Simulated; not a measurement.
# Simulated STM of Pd(100)-(2x1) missing row, part 2 of 3

What would an STM show on Pd(100)-(2x1) missing row at several biases?

Plane-wave DFT, PBE-D3(BJ), built-in PAW (the session's first sound run).

So far, work function, upper face (eV): step 2 (relaxation) 4.71.

## 3. Band densities for the images

This step: plane-wave DFT, PBE-D3(BJ), built-in PAW; Tersoff-Hamann images.

In the Tersoff-Hamann model the current follows the density of the states between the Fermi level and the bias, at the tip's place. That density is a faint tail, so the mesh is dense, empty bands are added and converged tightly, and narrow windows give the spectrum.

The input, input.yaml:

```yaml
crystal:
  lattice:
    - [5.5012907576, 0.0, 0.0]
    - [0.0, 2.7506453788, 0.0]
    - [0.0, 0.0, 22.835]
  atoms:
    - { symbol: Pd, position: [0.25, 0.5, 0.3722356032] }
    - { symbol: Pd, position: [0.75, 0.5, 0.3722356032] }
    - { symbol: Pd, position: [0.0, 0.0, 0.4574118677] }
    - { symbol: Pd, position: [0.5, 0.0, 0.4574118677] }
    - { symbol: Pd, position: [0.25902569, 0.5, 0.5429826114] }
    - { symbol: Pd, position: [0.74097431, 0.5, 0.5429826114] }
    - { symbol: Pd, position: [0.0, 0.0, 0.6222291742] }
kpoints:
  mp_grid: { grid: [12, 22, 1] }
hamiltonian:
  xc: pbe
  dispersion: d3bj
scf:
  occupations: { method: fermi_dirac, width: 0.05 }
  convergence: { dr2_threshold: 1.0e-09 }
  n_extra_bands: 17
efield:
  axis: 3
  dipole_correction: true
  ramp_position: 0.97
  ramp_width: 0.06
output:
  band_densities:
    - { e_range: [-0.2, 0] }
    - { e_range: [-0.7, 0] }
    - { e_range: [-1.5, 0] }
    - { e_range: [0, 0.2] }
    - { e_range: [0, 0.7] }
    - { e_range: [0, 1.5] }
    - { e_range: [-2.0, -1.8] }
    - { e_range: [-1.8, -1.6] }
    - { e_range: [-1.6, -1.4] }
    - { e_range: [-1.4, -1.2] }
    - { e_range: [-1.2, -1.0] }
    - { e_range: [-1.0, -0.8] }
    - { e_range: [-0.8, -0.6] }
    - { e_range: [-0.6, -0.4] }
    - { e_range: [-0.4, -0.2] }
    - { e_range: [0.2, 0.4] }
    - { e_range: [0.4, 0.6] }
    - { e_range: [0.6, 0.8] }
    - { e_range: [0.8, 1.0] }
    - { e_range: [1.0, 1.2] }
    - { e_range: [1.2, 1.4] }
    - { e_range: [1.4, 1.6] }
    - { e_range: [1.6, 1.8] }
    - { e_range: [1.8, 2.0] }
  band_residual_tolerance: 0.0001
  dos: { projected: true, e_range: [-5, 4] }
  write_potential: true
  write_density: true
  volumetric_format: npy
```

Run with:

```sh
dft run input.yaml --threads 2 --pin off --max-ram 3072MiB --backend cpu --events-out ev --progress --plain --runs-dir out
```

Numbers of over 12 decimals in the logs are rounded to 6 here.

Output:

```text
[...]
Crystal: 7 atoms, lattice volume = 345.542 Å³
Basis set: ecut = 420 eV, 6775 PW (Γ)
Bands: 80, of which v1, the nominal top of the filled ones, is band 63 counted from 1 (62 counted from 0)
Symmetry: 4 space group operations
[...]
k-points: 84 of 264
[...]
SCF iter   1: F=—  HF=-48809.865339 eV  |F-HF|=—  |Δ(HF+E_count)|=         —  Δρ=8.31e-3  dr2=1.00e0  ethr=1.77e-3  p=0.024 e·Å  D=1.27e-2 V/Å  ΔV_dip=-0.29 eV  dr2_dipole=1.04e-2  V_vac-E_F(+/−)=4.52/4.81 eV  ⟨swp⟩=8.8  Hψ=32143  notcnv=0  defer=248
[...]
SCF iter  16: F=-48809.820800 eV  HF=-48809.820800 eV  |F-HF|=1.24e-10  |Δ(HF+E_count)|=  5.24e-10  Δρ=1.73e-7  dr2=2.35e-10  ethr=1.00e-12  p=0.032 e·Å  D=1.67e-2 V/Å  ΔV_dip=-0.38 eV  dr2_dipole=2.74e-12  V_vac-E_F(+/−)=4.72/5.10 eV  ⟨swp⟩=4.2  Hψ=13275  notcnv=0
SCF 1 converged in 16 iterations: F = -48809.820800 eV  dr2 = 2.35e-10
[...]
SCF converged after 16 iterations
Free energy (F): -48809.820800 eV
[...]
Internal energy: -48809.678124 eV  (E = F + TS)
E sigma→0 (E₀):  -48809.749462 eV
Entropy (-TS):   -0.142675 eV (-20.382 meV/atom)
Fermi energy:    2.470769 eV
Dipole field:    D = 0.016682 V/Å  (p = 0.031855 e·Å, saw-weighted, corrected)
Work function:   Φ+ = 4.7232 eV   Φ− = 5.1041 eV
[...]
--- Band table (eV; the first three rows and the last of 84) ---
  k-point 0: bands = [... 59 lower, 2.1072, 2.1777, 2.2512, 2.4315, 2.5238, 2.5389, 2.6211, 4.0587, ... 13 higher]
  k-point 1: bands = [... 59 lower, 2.1164, 2.1648, 2.1965, 2.3924, 2.4768, 2.5599, 2.5603, 4.1822, ... 13 higher]
  k-point 2: bands = [... 59 lower, 2.0281, 2.1477, 2.2044, 2.3477, 2.4028, 2.5867, 2.6013, 4.4754, ... 13 higher]
  k-point 83: bands = [... 59 lower, 2.3940, 2.5189, 2.5442, 2.5753, 5.7348, 5.8567, 5.9749, 6.0635, ... 13 higher]
--- Band densities, each state counted as filled ---
  window                                       electrons  max residual (eV)  cut levels
  e_range: [-0.2, 0]                            3.628788             5.4e-6           0
  e_range: [-0.7, 0]                           12.280303             5.4e-6           0
  e_range: [-1.5, 0]                           24.863636             5.4e-6           0
  e_range: [0, 0.2]                             2.810606             3.5e-5           0
  e_range: [0, 0.7]                             4.166667             4.9e-5           0
  e_range: [0, 1.5]                             5.583333             4.9e-5           0
  e_range: [-2, -1.8]                           3.159091             1.4e-6           0
  e_range: [-1.8, -1.6]                         2.878788             1.5e-6           0
  e_range: [-1.6, -1.4]                         3.000000             1.4e-6           0
  e_range: [-1.4, -1.2]                         2.946970             1.4e-6           0
  e_range: [-1.2, -1]                           3.310606             1.4e-6           0
  e_range: [-1, -0.8]                           3.143939             1.3e-6           0
  e_range: [-0.8, -0.6]                         3.409091             1.4e-6           0
  e_range: [-0.6, -0.4]                         3.659091             1.5e-6           0
  e_range: [-0.4, -0.2]                         3.143939             3.3e-6           0
  e_range: [0.2, 0.4]                           0.780303             4.4e-5           0
  e_range: [0.4, 0.6]                           0.416667             3.9e-5           0
  e_range: [0.6, 0.8]                           0.310606             4.9e-5           0
  e_range: [0.8, 1]                             0.424242             3.8e-5           0
  e_range: [1, 1.2]                             0.462121             4.7e-5           0
  e_range: [1.2, 1.4]                           0.272727             3.1e-5           0
  e_range: [1.4, 1.6]                           0.477273             4.8e-5           0
  e_range: [1.6, 1.8]                           0.318182             3.7e-5           0
  e_range: [1.8, 2]                             0.477273             4.9e-5           0
```

Wall time 6 min (2 threads of Arm Neoverse N1, shared host); peak memory 2.3 GiB; 12 min of CPU time.

In the SCF lines HF is the Harris–Foulkes energy and dr2 the Hartree energy of the density residual, in eV; the loop may stop once dr2 is under the threshold and the program's other checks hold. Hψ counts applications of the Hamiltonian.

Numbers from this step:

* energy at zero smearing: -48809.7495 eV
* work function, upper face: 4.723 eV
* work function, lower face: 5.104 eV
* dipole along the normal: 0.03185 e·Å
* decay constant at -0.2 V: 1.244 Å⁻¹
* decay constant at -0.7 V: 1.238 Å⁻¹
* decay constant at -1.5 V: 1.261 Å⁻¹
* decay constant at +0.2 V: 1.153 Å⁻¹
* decay constant at +0.7 V: 1.112 Å⁻¹
* decay constant at +1.5 V: 1.069 Å⁻¹
* step between the vacuum levels: -0.3809 eV

Tip height over the top atom over a1 and a2. Constant current at the density 4.982e-06 e/Å^3, sample bias +0.2 V.

Values in Å, 12 rows by 16 columns, each cell a mean:
```
4.21 4.19 4.15 4.08 3.98 3.86 3.74 3.63 3.58 3.65 3.76 3.88 4.01 4.10 4.16 4.19
4.20 4.19 4.15 4.08 3.97 3.86 3.73 3.63 3.58 3.64 3.76 3.88 4.01 4.09 4.15 4.19
4.20 4.18 4.14 4.08 3.97 3.85 3.73 3.62 3.58 3.64 3.75 3.87 4.00 4.09 4.15 4.19
4.19 4.18 4.14 4.07 3.96 3.85 3.72 3.62 3.57 3.63 3.74 3.87 4.00 4.08 4.14 4.18
4.19 4.17 4.13 4.07 3.96 3.84 3.72 3.61 3.57 3.63 3.74 3.86 3.99 4.08 4.14 4.18
4.19 4.17 4.13 4.07 3.96 3.84 3.72 3.61 3.57 3.63 3.74 3.86 3.99 4.08 4.14 4.18
4.19 4.17 4.13 4.07 3.96 3.84 3.72 3.61 3.57 3.63 3.74 3.86 3.99 4.08 4.14 4.18
4.19 4.18 4.13 4.07 3.96 3.85 3.72 3.61 3.57 3.63 3.74 3.87 4.00 4.08 4.14 4.18
4.20 4.18 4.14 4.07 3.97 3.85 3.73 3.62 3.58 3.64 3.75 3.87 4.00 4.09 4.15 4.19
4.20 4.19 4.14 4.08 3.97 3.86 3.73 3.62 3.58 3.64 3.75 3.88 4.01 4.09 4.15 4.19
4.21 4.19 4.15 4.08 3.98 3.86 3.74 3.63 3.58 3.64 3.76 3.88 4.01 4.09 4.16 4.19
4.21 4.19 4.15 4.08 3.98 3.86 3.74 3.63 3.59 3.65 3.76 3.88 4.01 4.10 4.16 4.20
```
Columns: a1 from 0 to 0.95; rows upwards: a2 from 0 to 0.95.

Tip height over the top atom over a1 and a2. Constant current at the density 5.181e-05 e/Å^3, sample bias +1.5 V.

Ten even steps from '0' (3.54 Å) to '9' (4.22 Å):
```
99987653100013567899
99987653100013567899
99987653100013567899
99987653100013567899
99987653100013567899
99987653100013567899
99987653100013567899
99987653100013567899
99987653100013567899
99987653100013567899
99987653100013567899
99987653100013567899
99987653100013567899
99987653100013567899
99987653100013567899
99987653100013567899
99987653100013567899
99987653100013567899
99987653100013567899
99987653100013567899
```
Columns: a1 from 0 to 0.95; rows upwards: a2 from 0 to 0.95.

Tip height over the top atom over a1 and a2. Constant current at the density 1.403e-05 e/Å^3, sample bias -0.7 V.

Ten even steps from '_' (3.53 Å) to '@' (4.21 Å):
```
@@@@@@%%##**++--::______::--++**##%%@@@@
@@@@@@%%##**++--::______::--++**##%%@@@@
@@@@@@%%##**++--::______::--++**##%%@@@@
@@@@@@%%##**++--::______::--++**##%%@@@@
@@@@@@%%##**++--..______..--++**##%%@@@@
@@@@@@%%##**++--..______..--++**##%%@@@@
@@@@@@%%##**++--..______..--++**##%%@@@@
@@@@@@%%##**++--..______..--++**##%%@@@@
@@@@@@%%##**++--..______..--++**##%%@@@@
@@@@@@%%##**++--..______..--++**##%%@@@@
@@@@@@%%##**++--..______..--++**##%%@@@@
@@@@@@%%##**++--..______..--++**##%%@@@@
@@@@@@%%##**++--..______..--++**##%%@@@@
@@@@@@%%##**++--..______..--++**##%%@@@@
@@@@@@%%##**++--..______..--++**##%%@@@@
@@@@@@%%##**++--::______::--++**##%%@@@@
@@@@@@%%##**++--::______::--++**##%%@@@@
@@@@@@%%##**++--::______::--++**##%%@@@@
@@@@@@%%##**++--::______::--++**##%%@@@@
@@@@@@%%##**++--::______::--++**##%%@@@@
```
Columns: a1 from 0 to 0.95; rows upwards: a2 from 0 to 0.95.

Tip height over the top atom over a1 and a2. Constant current at the density 1.835e-05 e/Å^3, sample bias -1.5 V.

Ten even steps from '0' (3.54 Å) to '9' (4.21 Å):
```
99987653200023567899
99987653200023567899
99987653200023567899
99987653100013567899
99987653100013567899
99987653100013567899
99987653100013567899
99987653100013567899
99987643100013467899
99987643100013467899
99987643100013467899
99987653100013567899
99987653100013567899
99987653100013567899
99987653100013567899
99987653100013567899
99987653200023567899
99987653200023567899
99987653200023567899
99987653200023567899
```
Columns: a1 from 0 to 0.95; rows upwards: a2 from 0 to 0.95.

Density over a1 and a2. Constant height 4 Å over the top atom, sample bias -0.7 V.

Values in units of 1e-5 e/Å³, 12 rows by 16 columns, each cell a mean:
```
2.4 2.3 2.1 1.7 1.3 1.0 0.8 0.6 0.6 0.6 0.8 1.0 1.4 1.8 2.1 2.4
2.4 2.3 2.1 1.7 1.3 1.0 0.7 0.6 0.6 0.6 0.8 1.0 1.4 1.8 2.1 2.3
2.4 2.3 2.0 1.7 1.3 1.0 0.7 0.6 0.5 0.6 0.8 1.0 1.4 1.8 2.1 2.3
2.4 2.2 2.0 1.7 1.3 1.0 0.7 0.6 0.5 0.6 0.8 1.0 1.4 1.7 2.0 2.3
2.3 2.2 2.0 1.7 1.3 1.0 0.7 0.6 0.5 0.6 0.8 1.0 1.4 1.7 2.0 2.3
2.3 2.2 2.0 1.6 1.3 1.0 0.7 0.6 0.5 0.6 0.8 1.0 1.4 1.7 2.0 2.2
2.3 2.2 2.0 1.7 1.3 1.0 0.7 0.6 0.5 0.6 0.8 1.0 1.4 1.7 2.0 2.2
2.3 2.2 2.0 1.7 1.3 1.0 0.7 0.6 0.5 0.6 0.8 1.0 1.4 1.7 2.0 2.3
2.4 2.3 2.0 1.7 1.3 1.0 0.7 0.6 0.5 0.6 0.8 1.0 1.4 1.7 2.1 2.3
2.4 2.3 2.0 1.7 1.3 1.0 0.7 0.6 0.6 0.6 0.8 1.0 1.4 1.8 2.1 2.3
2.4 2.3 2.1 1.7 1.3 1.0 0.8 0.6 0.6 0.6 0.8 1.0 1.4 1.8 2.1 2.4
2.5 2.3 2.1 1.7 1.3 1.0 0.8 0.6 0.6 0.6 0.8 1.0 1.4 1.8 2.1 2.4
```
Columns: a1 from 0 to 0.95; rows upwards: a2 from 0 to 0.95.

Local density of states 4 A over the top atom against energy, zero at the Fermi level; values in e/(Å³ eV):

```csv
energy (eV),mean over the cell,over Pd (atom 7)
-1.90,3.6e-6,5.2e-6
-1.70,3.4e-6,5.6e-6
-1.50,3.1e-6,6.1e-6
-1.30,3.9e-6,7.7e-6
-1.10,4.5e-6,8.8e-6
-0.90,7.2e-6,1.2e-5
-0.70,1.3e-5,2.4e-5
-0.50,2.9e-5,5.4e-5
-0.30,1.9e-5,3.1e-5
-0.10,1.4e-5,2.2e-5
0.10,2.5e-5,4.2e-5
0.30,2.4e-5,3.9e-5
0.50,2.0e-5,3.4e-5
0.70,3.1e-5,4.8e-5
0.90,4.3e-5,6.8e-5
1.10,7.0e-5,1.2e-4
1.30,3.1e-5,5.8e-5
1.50,6.2e-5,9.8e-5
1.70,5.5e-5,8.0e-5
1.90,1.5e-4,2.1e-4
```

States from 0 to 0.7 eV. Planar mean of the window's density against height over the top atom:

```csv
height over the top atom (Å),planar mean of the window's density (e/Å³)
1.50,0.00345
1.75,0.00215
2.00,0.00131
2.25,7.8e-4
2.50,4.7e-4
2.75,2.8e-4
3.00,1.6e-4
3.25,9.4e-5
3.50,5.5e-5
3.75,3.1e-5
4.00,1.8e-5
4.25,1.0e-5
4.50,5.9e-6
4.75,3.3e-6
5.00,1.9e-6
5.25,1.1e-6
5.50,6.2e-7
5.75,3.5e-7
6.00,2.0e-7
6.25,1.1e-7
6.50,6.6e-8
6.75,3.8e-8
7.00,2.2e-8
```

Projected DOS per atom over height of the atomic layer and energy from the Fermi level. Layers: Pd2 Pd2 Pd2 Pd from below.

Values in states/eV, 22 rows by 4 columns, each cell a mean:
```
0.01 0.01 0.01 0.01
0.01 0.02 0.02 0.01
0.02 0.03 0.02 0.02
0.02 0.03 0.02 0.02
0.03 0.03 0.03 0.03
0.03 0.04 0.04 0.04
0.04 0.05 0.05 0.05
0.05 0.07 0.06 0.07
0.27 0.14 0.16 0.10
1.55 1.80 1.88 1.91
2.38 2.18 2.04 2.34
2.63 1.90 1.84 2.99
2.67 1.48 1.92 3.12
2.50 1.61 1.64 2.91
2.67 1.53 1.74 2.86
2.08 1.98 2.20 2.08
1.76 1.55 2.55 1.52
1.83 1.73 2.15 1.93
1.39 1.63 1.56 0.95
1.18 2.32 1.40 0.71
0.98 2.98 1.97 0.45
0.30 1.26 1.07 0.30
```
Columns: height of the atomic layer (Å) from 8.5 to 14.2; rows upwards: energy from the Fermi level (eV) from -4.97 to 3.92.

Band density in the ca plane at fractional y = 0.500, with atoms of Pd within 0.2 Å of it.

Ten steps, logarithmic in the rise over the least value, from '0' (0.00 Å⁻³) to '9' (0.33 Å⁻³), each cell a mean:
```
00000000000112332001110133221111111000000000
00000000000236765200000366652111110000000000
00000000001357987410001478974111110000000000
00000000001358998520002589984100000000000000
00000000001357897410002699964100000000000000
00000000001245675300001467753100000000000000
00000000001122332101110123332100000000000000
00000000001112222001110011221000000000000000
00000000001234454200101245642100000000000000
00000000001346787410002588863100000000000000
00000000001358998510002699974100000000000000
00000000001357998510001589984111100000000000
00000000001247876310000478763111110000000000
00000000000124543100000245431111111000000000
00000000000011111001110122210111111000000000
```
Columns run along c (16.0 Å, from fractional 0.14 to 0.84 of the cell), rows up along a (5.5 Å). Atoms in or near the plane, at fractional coordinates: Pd at (0.37, 0.25), Pd at (0.37, 0.75), Pd at (0.54, 0.26), Pd at (0.54, 0.74).

Band density in the ca plane at fractional y = 0.500, with atoms of Pd within 0.2 Å of it.

Values in units of 1e-1 Å⁻³, 8 rows by 16 columns, each cell a mean:
```
0.0 0.0 0.0 0.0 0.5 1.1 0.2 0.1 0.2 1.2 0.2 0.2 0.1 0.0 0.0 0.0
0.0 0.0 0.0 0.1 2.2 8.3 1.4 0.0 2.1 7.1 0.9 0.1 0.1 0.0 0.0 0.0
0.0 0.0 0.0 0.1 1.6 5.9 1.0 0.0 1.6 6.2 1.0 0.1 0.0 0.0 0.0 0.0
0.0 0.0 0.0 0.0 0.3 0.5 0.1 0.1 0.2 0.6 0.2 0.0 0.0 0.0 0.0 0.0
0.0 0.0 0.0 0.1 0.5 1.2 0.2 0.1 0.4 1.6 0.3 0.0 0.0 0.0 0.0 0.0
0.0 0.0 0.0 0.1 2.2 8.2 1.5 0.0 2.2 7.9 1.2 0.1 0.0 0.0 0.0 0.0
0.0 0.0 0.0 0.1 1.7 5.9 1.0 0.0 1.4 5.1 0.6 0.1 0.1 0.0 0.0 0.0
0.0 0.0 0.0 0.0 0.3 0.5 0.1 0.1 0.1 0.5 0.1 0.2 0.1 0.0 0.0 0.0
```
Columns run along c (16.0 Å, from fractional 0.14 to 0.84 of the cell), rows up along a (5.5 Å). Atoms in or near the plane, at fractional coordinates: Pd at (0.37, 0.25), Pd at (0.37, 0.75), Pd at (0.54, 0.26), Pd at (0.54, 0.74).

Band density in the ca plane at fractional y = 0.500, with atoms of Pd within 0.2 Å of it.

Values in Å⁻³, 8 rows by 16 columns, each cell a mean:
```
0.0 0.0 0.0 0.0 0.1 0.3 0.0 0.0 0.1 0.2 0.0 0.0 0.0 0.0 0.0 0.0
0.0 0.0 0.0 0.0 0.5 1.8 0.3 0.0 0.4 1.3 0.2 0.0 0.0 0.0 0.0 0.0
0.0 0.0 0.0 0.0 0.4 1.2 0.2 0.0 0.3 1.1 0.2 0.0 0.0 0.0 0.0 0.0
0.0 0.0 0.0 0.0 0.1 0.1 0.0 0.0 0.0 0.1 0.0 0.0 0.0 0.0 0.0 0.0
0.0 0.0 0.0 0.0 0.1 0.3 0.0 0.0 0.1 0.3 0.1 0.0 0.0 0.0 0.0 0.0
0.0 0.0 0.0 0.0 0.5 1.8 0.3 0.0 0.4 1.5 0.2 0.0 0.0 0.0 0.0 0.0
0.0 0.0 0.0 0.0 0.4 1.2 0.2 0.0 0.3 0.9 0.1 0.0 0.0 0.0 0.0 0.0
0.0 0.0 0.0 0.0 0.1 0.1 0.0 0.0 0.0 0.1 0.0 0.1 0.0 0.0 0.0 0.0
```
Columns run along c (16.0 Å, from fractional 0.14 to 0.84 of the cell), rows up along a (5.5 Å). Atoms in or near the plane, at fractional coordinates: Pd at (0.37, 0.25), Pd at (0.37, 0.75), Pd at (0.54, 0.26), Pd at (0.54, 0.74).

By hand: a state at energy E under a flat barrier decays with κ = 0.512 √(barrier in eV) Å⁻¹. For the window at +0.2 V the mean barrier is 4.72 − (+0.10) = 4.62 eV, so κ = 1.10 Å⁻¹ for states at the zone centre; the fit gives 1.15 Å⁻¹. It is larger, as for states with momentum along the surface, which decay faster.

Over the biases and setpoints the corrugation runs from 0.56 to 0.69 Å.

(Continued in part 3 of 3.)

[Logs are printed without paths, hosts, clocks, repeated set-up lines and the standing remarks that a program may print on its own settings, such as how far it seeks lower states.]

[Hosts, paths, dates, database ids (printed as entryN), source tags and the programs' standing remarks are cut or masked in the printed files.]
